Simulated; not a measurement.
## Lattice dynamics of LaAs (model cell, started as wurtzite)

Wanted: phonon frequencies of LaAs (model cell, started as wurtzite) and what follows from them.

Method: DFT PBEsol, scalar-relativistic, plane waves, PAW.

The structure was built from a prototype and need not be the compound's stable phase.

## (1) Set-up

It takes space group P6_3mc (No. 186, hexagonal). Conventional cell: a = 4.728 Å, b = 4.728 Å, c = 7.721 Å, α = 90.00°, β = 90.00°, γ = 120.00°. Nearest to La lie 4 As at 2.90 Å. Nearest to As lie 4 La at 2.90 Å. Farther neighbours are not listed.

## (2) Bringing the structure to rest, k-mesh 6×6×4, smearing width 0.02 eV

Harmonic phonons are second derivatives at a point where the forces vanish, and they are wanted at zero stress, so atoms and cell are relaxed first.

input.yaml

```yaml
crystal:
  lattice:
    - [4.72784, 0.0, 0.0]
    - [-2.36392, 4.09443, 0.0]
    - [0.0, 0.0, 7.72057]
  atoms:
    - { symbol: La, position: [0.333333, 0.666667, 0.0] }
    - { symbol: La, position: [0.666667, 0.333333, 0.5] }
    - { symbol: As, position: [0.333333, 0.666667, 0.375] }
    - { symbol: As, position: [0.666667, 0.333333, 0.875] }
kpoints:
  mp_grid: { grid: [6, 6, 4] }
hamiltonian:
  xc: pbesol
scf:
  occupations: { method: gaussian, width: 0.02 }
output:
  forces: true
  stress: true
  eigenvalues: true
relax:
  adjacent_minimum: "off"
  f_tol: 0.005
  max_steps: 80
  cell: { stress_tol: 0.05 }
```

The run is started by

```console
$ dft run input.yaml --threads 4 --pin off --max-ram 7168MiB --backend cpu --events-out ev --progress --plain --runs-dir out
```

Numbers of over 12 decimals in the logs are rounded to 6 here.

What it wrote:

```text
Warning: the atoms were moved onto the symmetric positions of the space group found under crystal.symmetry.tolerance 1.0e-5 (fractional; no operation is sought that the atoms, as they stand in a round, miss by more than twice it, and no atom is moved by as much as it), and the run uses the moved positions. Before a round's move an operation carried an atom to 4.73e-6 Å from where it should land, the largest such dist [...]
Engine: dft, aarch64-unknown-linux-gnu
Pseudopotentials: kind: paw
Pseudopotential: La, paw, valence charge 11, recommended cutoff 420 eV (normal), La.paw
Pseudopotential: As, paw, valence charge 15, recommended cutoff 420 eV (normal), As.paw
Functional definition: PBEsol
  exchange = pbesol_x
  correlation = pbesol_c
Crystal: 4 atoms, lattice volume = 149.453 Å³
Basis set: ecut = 420 eV, 2875 PW (Γ), exchange–correlation on 64×64×108 points (8 copies of the dense FFT grid, shifted against one another)
Bands: 32, of which v1, the nominal top of the filled ones, is band 26 counted from 1 (25 counted from 0)
Symmetry: 12 space group operations
Space group: P63mc (ITA 186), of the structure as read, at distance tolerance 5.3e-5 Å
k-points: 21 of 144 (time reversal used)
Non-local potential: La, projectors of the file, l = 0: 3, l = 1: 2, l = 2: 2, l = 3: 3
Non-local potential: As, projectors of the file, l = 0: 2, l = 1: 2, l = 2: 3, l = 3: 1
PAW form: soft (Blöchl's): semilocal exchange-correlation on the pseudo side does not see the compensation charge
PAW frozen core: La, regenerated for the run's functional, and the local potential with it (the file was generated under x = pbe(κ = 0.804, μ = 0.219515), c = pbe(β = 0.066725))
PAW frozen core: As, regenerated for the run's functional, and the local potential with it (the file was generated under x = pbe(κ = 0.804, μ = 0.219515), c = pbe(β = 0.066725))
PAW one-centre angular grid: La, 590 points (default); XC on 64 Gauss nodes
PAW one-centre angular grid: As, 590 points (default); XC on 64 Gauss nodes
Initial density: superposition of atomic densities (neutral atoms: chi_scale 0, normalization atom), corrected by the library's trained network
Initial wavefunctions: pseudopotential atomic-orbital guess
Functional: x = pbesol(κ = 0.804, μ = 0.123457), c = pbesol(β = 0.046)
SCF iter   1: F=—  HF=-21952.662063 eV  |F-HF|=—  |Δ(HF+E_count)|=         —  Δρ=2.56e-3  dr2=1.95e-2  ethr=1.77e-3  ⟨swp⟩=8.9  Hψ=2975  notcnv=0
preconditioner: auto → Resta (q_TF=auto, 2.288 Å⁻¹)  ε∞=3.3  [insulator: Δε(μ)=1.382 eV  Ē_g=10.702 eV  σ=0.020 eV  W_gap=1.00  n_scr=34 (ndim 8)  ℏωp=16.1 eV  f_vac=0.061  D(μ)=0.00/eV (n_scr^D=0)  ε∞_Penn≈3.3]
SCF iter   2: F=—  HF=-21952.655788 eV  |F-HF|=—  |Δ(HF+E_count)|=   6.27e-3  Δρ=1.27e-3  dr2=3.91e-3  ethr=3.75e-5  ⟨swp⟩=3.2  Hψ=1295  notcnv=0  defer=38
SCF iter   3: F=—  HF=-21952.655589 eV  |F-HF|=—  |Δ(HF+E_count)|=   1.99e-4  Δρ=4.55e-4  dr2=5.32e-4  ethr=7.53e-6  ⟨swp⟩=4.8  Hψ=1349  notcnv=0  defer=38
SCF iter   4: F=—  HF=-21952.655598 eV  |F-HF|=—  |Δ(HF+E_count)|=   8.73e-6  Δρ=1.44e-4  dr2=3.34e-5  ethr=1.02e-6  ⟨swp⟩=2.8  Hψ=1047  notcnv=0  defer=38
SCF iter   5: F=—  HF=-21952.655637 eV  |F-HF|=—  |Δ(HF+E_count)|=   3.88e-5  Δρ=3.16e-5  dr2=1.53e-6  ethr=6.42e-8  ⟨swp⟩=3.0  Hψ=1201  notcnv=0  defer=38
SCF iter   6: F=—  HF=-21952.655638 eV  |F-HF|=—  |Δ(HF+E_count)|=   1.46e-6  Δρ=1.06e-5  dr2=1.97e-7  ethr=2.94e-9  ⟨swp⟩=2.0  Hψ=1185  notcnv=0  defer=38
SCF iter   7: F=-21952.655638 eV  HF=-21952.655638 eV  |F-HF|=1.51e-8  |Δ(HF+E_count)|=   1.90e-7  Δρ=2.66e-6  dr2=9.27e-9  ethr=1.92e-10  ⟨swp⟩=13.1  Hψ=3301  notcnv=0
SCF 1 converged in 7 iterations: F = -21952.655638 eV  dr2 = 9.27e-9
  greatest PAW one-centre occupation: 0.999 electrons in one spin orbital (limit 2), on the As atom at site 2 (counted from 0), in its partial waves of l = 2
relax step   1: F+E_penalty+E_count = -21952.65563821 eV  Δ(F+E_penalty+E_count) = +0.000e0 eV  max|allowed force component| = 1.596e-1 eV/Å  Δτ_max = 0.0000 Å  P = +0.378 GPa  Ω = 149.453 Å³  (7 SCF iters, dr2 threshold 1.00e-7 eV, accepted)
Crystal: 4 atoms, lattice volume = 151.601 Å³
Basis set: ecut = 420 eV, 2935 PW (Γ), exchange–correlation on 64×64×108 points (8 copies of the dense FFT grid, shifted against one another)
Initial density: handed on by an earlier stage of this run
Initial wavefunctions: those handed on with the density
iter 1 solved again at ethr=5.63e-5 eV; its pass at ethr=3.10e-3 eV (dr2=2.93e-2 eV) is discarded
SCF iter   1: F=—  HF=-21952.757370 eV  |F-HF|=—  |Δ(HF+E_count)|=         —  Δρ=5.16e-3  dr2=2.87e-2  ethr=5.63e-5  ⟨swp⟩=2.8  Hψ=5740  notcnv=0
preconditioner: auto → Resta (q_TF=auto, 2.283 Å⁻¹)  ε∞=3.2  [insulator: Δε(μ)=1.485 eV  Ē_g=10.703 eV  σ=0.020 eV  W_gap=1.00  n_scr=34 (ndim 8)  ℏωp=16.0 eV  f_vac=0.072  D(μ)=0.00/eV (n_scr^D=0)  ε∞_Penn≈3.2]
SCF iter   2: F=—  HF=-21952.751474 eV  |F-HF|=—  |Δ(HF+E_count)|=   5.90e-3  Δρ=2.55e-3  dr2=6.56e-3  ethr=5.51e-5  ⟨swp⟩=4.6  Hψ=1344  notcnv=0
SCF iter   3: F=—  HF=-21952.751344 eV  |F-HF|=—  |Δ(HF+E_count)|=   1.30e-4  Δρ=3.73e-4  dr2=2.81e-4  ethr=1.26e-5  ⟨swp⟩=3.7  Hψ=1425  notcnv=0  defer=1
SCF iter   4: F=—  HF=-21952.751541 eV  |F-HF|=—  |Δ(HF+E_count)|=   1.97e-4  Δρ=8.51e-5  dr2=1.74e-5  ethr=5.40e-7  ⟨swp⟩=3.0  Hψ=1218  notcnv=0
SCF iter   5: F=—  HF=-21952.751543 eV  |F-HF|=—  |Δ(HF+E_count)|=   2.07e-6  Δρ=4.17e-5  dr2=4.91e-6  ethr=3.34e-8  ⟨swp⟩=2.0  Hψ=1218  notcnv=0
SCF iter   6: F=—  HF=-21952.751546 eV  |F-HF|=—  |Δ(HF+E_count)|=   2.62e-6  Δρ=1.34e-5  dr2=5.24e-7  ethr=9.44e-9  ⟨swp⟩=2.0  Hψ=1218  notcnv=0
SCF iter   7: F=-21952.751546 eV  HF=-21952.751546 eV  |F-HF|=3.13e-8  |Δ(HF+E_count)|=   4.80e-7  Δρ=4.28e-6  dr2=4.57e-8  ethr=7.69e-10  ⟨swp⟩=9.8  Hψ=3573  notcnv=0
SCF 2 converged in 7 iterations: F = -21952.751546 eV  dr2 = 4.57e-8
relax step   2: F+E_penalty+E_count = -21952.75154606 eV  Δ(F+E_penalty+E_count) = -9.591e-2 eV  max|allowed force component| = 8.975e-2 eV/Å  Δτ_max = 0.0660 Å  P = -0.569 GPa  Ω = 151.601 Å³  energy of the carried Pulay correction = -1.002e-4 eV  (7 SCF iters, dr2 threshold 4.00e-7 eV, accepted)
Crystal: 4 atoms, lattice volume = 148.578 Å³
Basis set: ecut = 420 eV, 2945 PW (Γ), exchange–correlation on 64×64×108 points (8 copies of the dense FFT grid, shifted against one another)
iter 1 solved again at ethr=8.02e-5 eV; its pass at ethr=3.10e-3 eV (dr2=4.17e-2 eV) is discarded
SCF iter   1: F=—  HF=-21952.920328 eV  |F-HF|=—  |Δ(HF+E_count)|=         —  Δρ=5.77e-3  dr2=4.16e-2  ethr=8.02e-5  ⟨swp⟩=2.7  Hψ=6292  notcnv=0
[...]
relax step   3: F+E_penalty+E_count = -21952.90876419 eV  Δ(F+E_penalty+E_count) = -1.572e-1 eV  max|allowed force component| = 2.412e-1 eV/Å  Δτ_max = 0.0708 Å  P = -0.429 GPa  Ω = 148.578 Å³  energy of the carried Pulay correction = +4.121e-5 eV  (7 SCF iters, dr2 threshold 4.00e-7 eV, accepted)
[... from here on, the SCF cycles and remarks between the steps are left out ...]
relax step   4: F+E_penalty+E_count = -21953.15948014 eV  Δ(F+E_penalty+E_count) = -2.507e-1 eV  max|allowed force component| = 3.785e-1 eV/Å  Δτ_max = 0.1015 Å  P = -2.121 GPa  Ω = 149.655 Å³  energy of the carried Pulay correction = -9.450e-6 eV  (7 SCF iters, dr2 threshold 4.00e-7 eV, accepted)
relax step   5: F+E_penalty+E_count = -21953.44946730 eV  Δ(F+E_penalty+E_count) = -2.900e-1 eV  max|allowed force component| = 4.435e-1 eV/Å  Δτ_max = 0.0909 Å  P = -0.031 GPa  Ω = 140.278 Å³  energy of the carried Pulay correction = +4.445e-4 eV  (8 SCF iters, dr2 threshold 4.00e-7 eV, accepted)
relax step   6: F+E_penalty+E_count = -21953.60139576 eV  Δ(F+E_penalty+E_count) = -1.519e-1 eV  max|allowed force component| = 7.791e-2 eV/Å  Δτ_max = 0.1679 Å  P = +1.395 GPa  Ω = 136.352 Å³  energy of the carried Pulay correction = +6.435e-4 eV  (8 SCF iters, dr2 threshold 4.00e-7 eV, accepted)
relax step   7: F+E_penalty+E_count = -21953.46811159 eV  Δ(F+E_penalty+E_count) = +1.333e-1 eV  max|allowed force component| = 4.132e-2 eV/Å  Δτ_max = 0.0577 Å  P = +0.932 GPa  Ω = 136.959 Å³  energy of the carried Pulay correction = +6.123e-4 eV  (7 SCF iters, dr2 threshold 4.00e-7 eV, rejected (line search))
relax step   8: F+E_penalty+E_count = -21953.60884160 eV  Δ(F+E_penalty+E_count) = -7.446e-3 eV  max|allowed force component| = 7.730e-2 eV/Å  Δτ_max = 0.0412 Å  P = -1.347 GPa  Ω = 142.720 Å³  energy of the carried Pulay correction = +3.235e-4 eV  (11 SCF iters, accepted)
relax step   9: F+E_penalty+E_count = -21953.62805699 eV  Δ(F+E_penalty+E_count) = -1.922e-2 eV  max|allowed force component| = 2.310e-3 eV/Å  Δτ_max = 0.0258 Å  P = -0.031 GPa  Ω = 139.251 Å³  energy of the carried Pulay correction = +4.960e-4 eV  (7 SCF iters, dr2 threshold 4.00e-7 eV, accepted)
relax step  10: F+E_penalty+E_count = -21953.62807304 eV  Δ(F+E_penalty+E_count) = -1.605e-5 eV  max|allowed force component| = 3.043e-4 eV/Å  Δτ_max = 0.0007 Å  P = -0.001 GPa  Ω = 139.178 Å³  energy of the carried Pulay correction = +4.997e-4 eV  (5 SCF iters, dr2 threshold 6.77e-9 eV, accepted)
relax step  11: F+E_penalty+E_count = -21953.63043206 eV  Δ(F+E_penalty+E_count) = -2.359e-3 eV  max|allowed force component| = 2.978e-4 eV/Å  Δτ_max = 0.0000 Å  P = +0.042 GPa  Ω = 139.178 Å³  stress off target by 6.47e-2 GPa  SCF on the basis re-selected at this cell (its energy is not comparable with the rows above)  (6 SCF iters)
relax step  12: F+E_penalty+E_count = -21953.63045511 eV  Δ(F+E_penalty+E_count) = -2.305e-5 eV  max|allowed force component| = 1.008e-6 eV/Å  Δτ_max = 0.0001 Å  P = -0.001 GPa  Ω = 139.306 Å³  energy of the carried Pulay correction = -6.370e-6 eV  (5 SCF iters, dr2 threshold 1.05e-8 eV, accepted)
iter 1 solved again at ethr=8.70e-8 eV; its pass at ethr=3.10e-3 eV (dr2=4.53e-5 eV) is discarded
SCF iter   1: F=—  HF=-21953.630449 eV  |F-HF|=—  |Δ(HF+E_count)|=         —  Δρ=3.58e-6  dr2=3.58e-9  ethr=8.70e-8  ⟨swp⟩=4.6  Hψ=4762  notcnv=0
eigensolver tolerance schedule: the retry pair's looser diagonalisation over-reported the residual by 12641.47 of it (diagonalisation noise at 0.55 of the residual, at the tolerance the schedule requests for it); recorded, not acted on — ethr = c·dr2/N_el stays at c = 1.0e-1
preconditioner: auto → Resta (q_TF=auto, 2.315 Å⁻¹)  ε∞=3.4  [insulator: Δε(μ)=0.048 eV  Ē_g=10.732 eV  σ=0.020 eV  W_gap=0.90  n_scr=22 (ndim 8)  ℏωp=16.6 eV  f_vac=0.098  D(μ)=0.26/eV (n_scr^D=0)  ε∞_Penn≈3.4]
SCF iter   2: F=—  HF=-21953.630461 eV  |F-HF|=—  |Δ(HF+E_count)|=   1.20e-5  Δρ=1.91e-6  dr2=1.96e-9  ethr=6.88e-12  ⟨swp⟩=3.2  Hψ=1687  notcnv=0
SCF iter   3: F=—  HF=-21953.630461 eV  |F-HF|=—  |Δ(HF+E_count)|=   3.75e-8  Δρ=7.69e-7  dr2=8.31e-10  ethr=3.77e-12  ⟨swp⟩=2.0  Hψ=1150  notcnv=0
SCF iter   4: F=—  HF=-21953.630461 eV  |F-HF|=—  |Δ(HF+E_count)|=   5.21e-9  Δρ=4.06e-7  dr2=7.08e-11  ethr=1.60e-12  ⟨swp⟩=2.0  Hψ=823  notcnv=0
SCF iter   5: F=-21953.630461 eV  HF=-21953.630461 eV  |F-HF|=4.37e-11  |Δ(HF+E_count)|=  8.80e-10  Δρ=1.36e-7  dr2=1.05e-11  ethr=1.00e-12  ⟨swp⟩=7.7  Hψ=2779  notcnv=0
SCF 13 converged in 5 iterations: F = -21953.630461 eV  dr2 = 1.05e-11
relax step  13: F+E_penalty+E_count = -21953.63046114 eV  Δ(F+E_penalty+E_count) = -6.036e-6 eV  max|allowed force component| = 1.748e-6 eV/Å  Δτ_max = 0.0000 Å  P = -0.001 GPa  Ω = 139.306 Å³  stress off target by 3.38e-3 GPa  SCF on the basis re-selected at this cell (its energy is not comparable with the rows above)  (5 SCF iters)
basis re-selected at this cell: Δ(F+E_penalty+E_count) = -6.036e-6 eV, ΔP = +0.000 GPa vs the last step (what re-selecting the basis moved, of the pressure what is left beyond the Pulay correction that the steps carried, after the strain that the cell walked since its last selection, with what the two solves' SCF thresholds leave and, on support functions, any second-order correction that the steps lacked; it is no m [...]
SCF converged after 5 iterations
Free energy (F): -21953.630461 eV
Harris-Foulkes:  -21953.630461 eV  (|F-HF|=4.37e-11)
Internal energy: -21953.630409 eV  (E = F + TS)
E sigma→0 (E₀):  -21953.630435 eV
Entropy (-TS):   -0.000053 eV (-0.013 meV/atom)
Fermi energy:    7.810306 eV
--- Per-component energies (eV) ---
  E_band       = -654.129359
  E_kinetic    = 591.246394
  E_local      = -5330.382251  (includes V_loc(G=0)·N_el)
  E_nonlocal   = -1142.148996
  E_hartree    = 2674.449305
  E_xc         = -434.205960
  E_vxc        = -453.057871  (∫ρ·V_xc dr)
  E_paw        = -14244.021614  (= ΣΔE_a)
  E_vpaw       = 331.314527  (= ΣTr[D̂ρ^β])
  E_aug_tail   = 0.000013  (compensation charges beyond the density's cutoff)
  E_ewald      = -4070.839175
  E_core_change = 2.271876  (= ΣΔE_core)
  E_smearing   = -0.000053  (= −TS)
  E_closure    = 0.000000  (closes the sum)
  Σ components = -21953.630461   (vs F -21953.630461, Δ=0.00e0)
--- Forces (eV/Å), atoms counted from 1 ---
  atom   1  La    -0.00000000     0.00000000    -0.00000177
  atom   2  La    -0.00000000    -0.00000000    -0.00000177
  atom   3  As     0.00000000     0.00000000     0.00000172
  atom   4  As     0.00000000    -0.00000000     0.00000172
  max |Σ_I F_I| component: 9.58e-8 eV/Å
--- Stress (GPa, compression-positive) ---
       -0.002868      -0.000000      -0.000000
       -0.000000      -0.002868      -0.000000
       -0.000000      -0.000000       0.003380
  P = ⅓ Tr σ = -0.0008 GPa (-0.008 kbar)
--- Band table (eV; the first three rows and the last of 21) ---
  k-point 0: bands = [... 22 lower, 6.1657, 6.1657, 6.8648, 7.7887, 8.8572, 8.8572, 9.1057, 9.9426, ... 2 higher]
  k-point 1: bands = [... 22 lower, 6.0430, 6.0430, 6.1571, 6.5622, 9.2771, 9.3000, 9.3000, 9.9628, ... 2 higher]
  k-point 2: bands = [... 22 lower, 5.8914, 5.8914, 5.8914, 5.8914, 9.6528, 9.6528, 9.8498, 9.8498, ... 2 higher]
  k-point 20: bands = [... 22 lower, 6.3501, 6.3501, 6.6391, 6.6391, 9.1108, 9.1108, 9.7816, 9.7816, ... 2 higher]
--- Relaxed structure (11 steps of the walk, 10 accepted, 2 SCFs on fresh bases) ---
  F+E_penalty+E_count = -21953.63046114 eV   max|allowed force component| = 1.748e-6 eV/Å   (the final SCF, on the basis selected at the relaxed cell)
  cell:  # Å, volume = 139.3055 Å³
    - [5.146884, 0.0, 0]
    - [-2.573442, 4.457332, 0]
    - [0, 0.0, 6.072241]
  atoms:
    - { symbol: La, position: [0.333333, 0.666667, -0.062500] }
    - { symbol: La, position: [0.666667, 0.333333, 0.437500] }
    - { symbol: As, position: [0.333333, 0.666667, 0.437500] }
    - { symbol: As, position: [0.666667, 0.333333, 0.937500] }
```

Run time: 50 s. Hardware: 4 threads of Arm Neoverse V1, shared host; peak memory 0.52 GiB; 3.1 min of CPU time.

Relaxation path:

| step | energy less that of the first step (eV) | largest force component (eV/Å) | pressure (GPa) | volume (Å³) |
| --- | --- | --- | --- | --- |
| 1 | 0.0000 | 0.1596 | 0.38 | 149.45 |
| 2 | -0.0959 | 0.0897 | -0.57 | 151.60 |
| 3 | -0.2531 | 0.2412 | -0.43 | 148.58 |
| 4 | -0.5038 | 0.3785 | -2.12 | 149.65 |
| 5 | -0.7938 | 0.4435 | -0.03 | 140.28 |
| 6 | -0.9458 | 0.0779 | 1.40 | 136.35 |
| 7 | -0.8125 | 0.0413 | 0.93 | 136.96 |
| 8 | -0.9532 | 0.0773 | -1.35 | 142.72 |
| 9 | -0.9724 | 0.0023 | -0.03 | 139.25 |
| 10 | -0.9724 | 0.0003 | 0.00 | 139.18 |
| 11* | -0.9748 | 0.0003 | 0.04 | 139.18 |
| 12 | -0.9748 | 0.0000 | 0.00 | 139.31 |
| 13* | -0.9748 | 0.0000 | 0.00 | 139.31 |

Relaxation steps marked * repeat the geometry before them on a plane-wave basis chosen anew for their cell, so energy and pressure can jump there. Relaxation step 7 was tried and not accepted.

The run keeps the 12 symmetry operations that it works with, so distortions that break them were not tested.

| cell as run | before | after | change |
| --- | --- | --- | --- |
| a (Å) | 4.728 | 5.147 | +8.9 % |
| b (Å) | 4.728 | 5.147 | +8.9 % |
| c (Å) | 7.721 | 6.072 | -21.3 % |
| volume (Å³/atom) | 37.36 | 34.83 | -6.8 % |

The atoms that moved most (Å, as changes of fractional coordinates times the final cell):

| atom | dx | dy | dz | length |
| --- | --- | --- | --- | --- |
| La2 | 0.000 | 0.000 | -0.380 | 0.380 |
| La1 | 0.000 | 0.000 | -0.380 | 0.380 |
| As3 | 0.000 | 0.000 | 0.380 | 0.380 |
| As4 | 0.000 | 0.000 | 0.380 | 0.380 |

The relaxed structure:

```xyz
4
Lattice="5.1469 0.0000 0.0000 -2.5734 4.4573 0.0000 0.0000 0.0000 6.0722" Properties=species:S:1:pos:R:3 pbc="T T T"
La    0.0000    2.9716   -0.3795
La    2.5734    1.4858    2.6566
As    0.0000    2.9716    2.6566
As    2.5734    1.4858    5.6927
```

This step gave:

```
pressure           : -7.85e-4 GPa
volume per atom    : 34.83 Å³
gap on the k-mesh  : 0.04781 eV
direct gap on mesh : 0.2623 eV
```

In this step the volume went from 37.36 to 34.83 Å³/atom.

## (3) Relaxation, k-mesh 9×9×8, smearing width 0.1 eV

The relaxation is repeated from its end, on the mesh and smearing that suit the cell and gap now reached.

input.yaml, the sections that differ from step 2:

```yaml
crystal:
  lattice:
    - [5.1468838831, 0.0, 0.0]
    - [-2.5734419415, 4.4573321931, 0.0]
    - [0.0, 0.0, 6.0722408118]
  atoms:
    - { symbol: La, position: [0.3333333333, 0.6666666667, -0.062499925] }
    - { symbol: La, position: [0.6666666667, 0.3333333333, 0.437500075] }
    - { symbol: As, position: [0.3333333333, 0.6666666667, 0.437499925] }
    - { symbol: As, position: [0.6666666667, 0.3333333333, 0.937499925] }
kpoints:
  mp_grid: { grid: [9, 9, 8] }
scf:
  occupations: { method: gaussian, width: 0.1 }
# hamiltonian, output, relax: as in step 2
```

What it wrote:

```text
[...]
Crystal: 4 atoms, lattice volume = 139.306 Å³
Basis set: ecut = 420 eV, 2703 PW (Γ), exchange–correlation on 72×72×90 points (8 copies of the dense FFT grid, shifted against one another)
Bands: 32, of which v1, the nominal top of the filled ones, is band 26 counted from 1 (25 counted from 0)
Symmetry: 24 space group operations
[...]
k-points: 60 of 648
[...]
--- Relaxed structure (1 steps of the walk, 1 accepted, 1 SCFs on fresh bases) ---
[...]
cell:  # Å, volume = 139.3055 Å³
    - [5.146884, -2.886753296471285e-11, 0.0]
    - [-2.573442, 4.457332, 0.0]
    - [0.0, 0.0, 6.0722408118]
  atoms:
    - { symbol: La, position: [0.333333, 0.666667, -0.062500] }
    - { symbol: La, position: [0.666667, 0.333333, 0.437500] }
    - { symbol: As, position: [0.333333, 0.666667, 0.437500] }
    - { symbol: As, position: [0.666667, 0.333333, 0.937500] }
[key lines of the parts left out:]
SCF converged after 5 iterations
Free energy (F): -21953.635058 eV
Fermi energy:    7.790067 eV
P = ⅓ Tr σ = -0.0247 GPa (-0.247 kbar)
```

Elapsed: 10 s, on 4 threads; peak memory 0.63 GiB.

Little changed from the start: no atom moved by 0.005 Å and no cell edge by 0.1 %.

Numbers from this step:

* pressure: -0.02471 GPa
* gap on the k-mesh: 0.04909 eV
* direct gap on mesh: 0.2652 eV

In this step the volume went from 34.83 to 34.83 Å³/atom.

(Continued in part 2 of 3.)

[Logs are printed without paths, hosts, clocks, repeated set-up lines and the standing remarks that a program may print on its own settings, such as how far it seeks lower states.]

[Hosts, paths, dates, database ids (printed as entryN), source tags and the programs' standing remarks are cut or masked in the printed files.]
